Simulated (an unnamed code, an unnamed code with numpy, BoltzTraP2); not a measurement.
# Ca2TeS (invented, started as alpha-NaFeO2): deformation potentials from strained cells, part 2 of 2

Wanted: volume and shear deformation potentials of Ca2TeS (invented, started as alpha-NaFeO2), with elastic constants from the same runs. The cell was relaxed beforehand at this level; its volume lies 4.3 % under that of the starting entry.

unnamed code; DFT PBEsol, scalar-relativistic, plane waves, PAW.

So far. Step 5 (Strained cell: uniform, -0.5 %): The pressure is 0.78 GPa.

### Step 9. Strained cell: along z, -0.5 %

The opposite sign, so that central differences cancel the even orders.

The cell differs from the one that the last finished run ended in (a 7.379 → 7.313 Å, b 7.379 → 7.313 Å, c 7.379 → 7.313 Å, α 33.1 → 33.4°, β 33.1 → 33.4°, γ 33.1 → 33.4°).

input.yaml

```yaml
crystal:
  lattice:
    - [2.099794409, 1.2123168673, 6.8998186088]
    - [-2.099794409, 1.2123168673, 6.8998186088]
    - [0.0, -2.4246337345, 6.8998186088]
  atoms:
    - { symbol: S, position: [1.0, 0.0, 0.0] }
    - { symbol: Te, position: [0.5, 0.5, 0.5] }
    - { symbol: Ca, position: [0.2585886154, 0.2585886154, 0.2585886154] }
    - { symbol: Ca, position: [0.7414113846, 0.7414113846, 0.7414113846] }
kpoints:
  mp_grid: { grid: [6, 6, 6] }
hamiltonian:
  xc: pbesol
scf:
  occupations: { method: gaussian, width: 0.01 }
  n_extra_bands: 8
output:
  forces: true
  stress: true
  eigenvalues: true
  eigenstates:
    kpoints: [[0.0, 0.5, 0.5], [0.5, 0.0, 0.5], [0.5, 0.5, 0.0], [0.0, 0.0, 0.0]]
  write_potential: true
  volumetric_format: npy
relax:
  adjacent_minimum: "off"
  f_tol: 0.002
  max_steps: 30
```

Run with:

```
$ dft run input.yaml --threads 2 --pin off --max-ram 5120MiB --backend cpu --events-out ev --progress --plain --runs-dir out
```

Numbers of over 12 decimals in the logs are rounded to 6 here.

Log:

```text
[...]
Crystal: 4 atoms, lattice volume = 105.386 Å³
Basis set: ecut = 420 eV, 2033 PW (Γ), FFT grids on a1−a2, a2, −a2+a3, exchange–correlation on 60×100×60 points (8 copies of the dense FFT grid, shifted against one another)
Bands: 29, of which v1, the nominal top of the filled ones, is band 21 counted from 1 (20 counted from 0)
Symmetry: 12 space group operations
[...]
--- Relaxed structure (3 steps of the walk, 2 accepted, 0 SCFs on fresh bases) ---
  F+E_penalty+E_count = -11381.43231410 eV   max|allowed force component| = 3.189e-5 eV/Å
  atoms:
    - { symbol: S, position: [1.0, 0.0, 0.0] }
    - { symbol: Te, position: [0.500000, 0.500000, 0.5] }
    - { symbol: Ca, position: [0.258611, 0.258611, 0.258611] }
    - { symbol: Ca, position: [0.741389, 0.741389, 0.741389] }
[key lines of the parts left out:]
SCF converged after 4 iterations
Free energy (F): -11381.432314 eV
Fermi energy:    8.179641 eV
P = ⅓ Tr σ = 0.2642 GPa (2.642 kbar)
```

Wall time 8 s (2 threads of Arm Neoverse V1, shared host); peak memory 0.42 GiB; 16 s of CPU time.

From the run's Fermi level; bands 1 to 21 are filled. Levels at the listed points:

```
 k1   k2   k3  band 19 (eV)  band 20 (eV)  band 21 (eV)  band 22 (eV)  band 23 (eV)  band 24 (eV)
  0  0.5  0.5        -2.515        -2.021        -1.529        0.5822         3.005          3.66
0.5    0  0.5        -2.515        -2.021        -1.529        0.5822         3.005          3.66
0.5  0.5    0        -2.515        -2.021        -1.529        0.5822         3.005          3.66
  0    0    0          -1.2       -0.5822       -0.5822         2.017         2.288         2.288
```

### Step 10. Deformation potentials

Levels of different cells share no zero. Differences between bands need none; single edges are taken against a deep semicore band.

This step: DFT PBEsol, scalar-relativistic, plane waves, PAW (unnamed code with numpy post-processing).

This step gave:

| Quantity | Value |
| --- | --- |
| modulus for uniform scaling (Voigt) | 49.4 GPa |
| conduction volume potential | 5.569 eV, from the deepest semicore band |
| valence volume potential | 2.273 eV, from the deepest semicore band |
| longitudinal constants | 89.2, 89.2, 83 GPa, along x, y and z of the run's Cartesian frame, ions relaxed |
| effective acoustic potentials | 5.55, 4.52 eV, electrons and holes, as the scattering model takes them: the volume part, with a shear part where a uniaxial potential or b and d were obtained; below cubic symmetry the r.m.s. over the strain directions that were run, each counted once |
| bulk modulus | 49.4 GPa |
| volume deformation potential of the gap | 3.296 eV, dE_gap/dlnV |
| pressure coefficient of the gap | -66.8 meV/GPa |

Central differences at +-0.005; hydro per unit volume strain; mean over a degenerate set; potential at the nuclei: smooth potential under a Gaussian of 0.2 Å, mean over atoms; neither reference gives absolute potentials. Deformation, by row:

```
strain        band  point  kx (Å⁻¹)  ky (Å⁻¹)  kz (Å⁻¹)  dE/d(strain), from the electrostatic potential at the nuclei (eV)  the same from the deepest semicore band (eV)  lowest branch less the mean (eV)  highest branch less the mean (eV)
 hydro  conduction      F     0.748     0.432    -0.302                                                                  -                                         5.569                                 -                                  -
 hydro     valence      Γ         0         0         0                                                                  -                                         2.273                                 0                                  0
    xx  conduction      F     0.748     0.432    -0.302                                                                  -                                         5.728                                 -                                  -
    xx  conduction      F         0    -0.864    -0.302                                                                  -                                         5.391                                 -                                  -
    xx     valence      Γ         0         0         0                                                                  -                                         0.478                            -2.677                              2.677
    zz  conduction      F     0.748     0.432    -0.302                                                                  -                                         5.483                                 -                                  -
    zz     valence      Γ         0         0         0                                                                  -                                         5.783                                 0                                  0
```

One per cent more volume, by uniform scaling, moves the gap of 1.16 eV by +33 meV.

### Step 11. Summary of results

```json
{
  "modulus for uniform scaling (Voigt)": "49.4 GPa",
  "conduction volume potential": "5.569 eV, from the deepest semicore band",
  "valence volume potential": "2.273 eV, from the deepest semicore band",
  "longitudinal constants": "89.2, 89.2, 83 GPa, along x, y and z of the run's Cartesian frame, ions relaxed",
  "effective acoustic potentials": "5.55, 4.52 eV, electrons and holes, as the scattering model takes them: the volume part, with a shear part where a uniaxial potential or b and d were obtained; below cubic symmetry the r.m.s. over the strain directions that were run, each counted once",
  "bulk modulus": "49.4 GPa",
  "volume deformation potential of the gap": "3.296 eV, dE_gap/dlnV",
  "pressure coefficient of the gap": "-66.8 meV/GPa"
}
```

What this shows: The gap changes by 3.30 eV per unit of uniform volume strain, and by -67 meV per GPa of hydrostatic pressure. Uniform shrinking of the cell narrows the gap. Differences between bands need no reference. Shifts of a single edge depend on the reference, and the one used here is not absolute. Spin–orbit coupling is left out, which can shift and split bands of the heavier elements. The structure was built on a prototype and is not known to exist; its stability against other structures was not tested.

[Launcher and loader lines and one remark on files are left out of these logs.]

[Logs are printed without paths, hosts, clocks, repeated set-up lines and the standing remarks that a program may print on its own settings, such as how far it seeks lower states.]

[Hosts, paths, dates, database ids (printed as entryN), source tags and the programs' standing remarks are cut or masked in the printed files.]
